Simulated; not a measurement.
# Calculated records

```cif
data_mg
_symmetry_space_group_name_H-M 'P 1'
_symmetry_Int_Tables_number 1
_cell_length_a 9.0000
_cell_length_b 7.5000
_cell_length_c 3.8293
_cell_angle_alpha 90.000
_cell_angle_beta 90.000
_cell_angle_gamma 90.000
_cell_volume 258.48
loop_
_atom_site_label
_atom_site_type_symbol
_atom_site_fract_x
_atom_site_fract_y
_atom_site_fract_z
_atom_site_occupancy
Mg1 Mg 0.35491 0.50000 0.00000 1
Mg2 Mg 0.64509 0.50000 0.50000 1
_calc_subject 'Mg chain started as a zigzag under tension and compression'
_calc_method 'DFT PBE, plane waves, PAW; relaxation at a fixed period (and 2 further levels or steps)'
_calc_program 'unnamed code'
_calc_settings_of_one_run 'stretch 1.3, cutoff 420 eV, 1×1×21 k-mesh, Fermi-Dirac occupations, smearing width 0.05 eV, collinear spin, starting moments 0.5 0.5 μB'
_calc_cost '20 runs, 10 min in all on 4 threads of Arm Neoverse V1, shared host (the runs of this entry)'
_calc_notes 'In doubt: warnings of the run leave room for a lower electronic state (in some of the runs), so energies may not be the lowest and differences between runs may mislead. Values taken over the cell’s volume include its vacuum. The program’s warnings: seeded moment not kept. No search over magnetic orders was made; another may lie lower.'
_calc_relaxed_cell_length '2.946 Å'
_calc_conductance_at_period_x_0p88 '3.55 G₀'
_calc_conductance_at_period_x_1p0 '3.18 G₀'
_calc_conductance_at_period_x_1p13 '2.21 G₀'
_calc_conductance_at_period_x_1p3 '7.0e-4 G₀'
_calc_absolute_moment_at_period_x_0p88 '0.180 μB'
_calc_absolute_moment_at_period_x_1p0 '0 μB'
_calc_absolute_moment_at_period_x_1p3 '0 μB'
```

[Logs are printed without paths, hosts, clocks, repeated set-up lines and the standing remarks that a program may print on its own settings, such as how far it seeks lower states.]

[Hosts, paths, dates, database ids (printed as entryN), source tags and the programs' standing remarks are cut or masked in the printed files.]
